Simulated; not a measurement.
Computed results, one entry a study.

```
YCl3 monolayer in a perpendicular field
1.0
     6.86085    0.00000    0.00000
    -3.43042    5.94167    0.00000
     0.00000    0.00000   20.97295
Cl Y
6 2
Direct
  0.63591 0.00000 0.42912
  0.00000 0.63591 0.42912
  0.36409 0.36409 0.42912
  0.36409 0.00000 0.57088
  0.00000 0.36409 0.57088
  0.63591 0.63591 0.57088
  0.33333 0.66667 0.50000
  0.66667 0.33333 0.50000
# method: plane-wave DFT, PBE-D3(BJ), built-in PAW (and 1 further level or step)
# program: unnamed code
# settings of one run: cutoff 420 eV, 6×6×1 k-mesh, smearing width 0.02585 eV, 1 layers, stack YCl3 monolayer
# cost: 4 runs, 2 min in all on 2 threads of Intel Xeon 6975P-C (Granite Rapids), shared host (the runs of this entry)
# notes: The program’s warnings: xc potential rough in thin density. Semilocal functionals give gaps that are too small, and excitons are not included. Spin-orbit coupling is left out.
# gap without field: 5.02 eV
# ionisation energy, upper face: 8.35 eV
# electron affinity, upper face: 3.34 eV
# equivalent conductor thickness, atoms held: 3.84 Å
```

[Logs are printed without paths, hosts, clocks, repeated set-up lines and the standing remarks that a program may print on its own settings, such as how far it seeks lower states.]

[Hosts, paths, dates, database ids (printed as entryN), source tags and the programs' standing remarks are cut or masked in the printed files.]

[Maps of the electrostatic potential energy from the program leave out the sawtooth potential of an applied field or a dipole correction, so their vacuum need not be flat; planar profiles and work functions include it.]
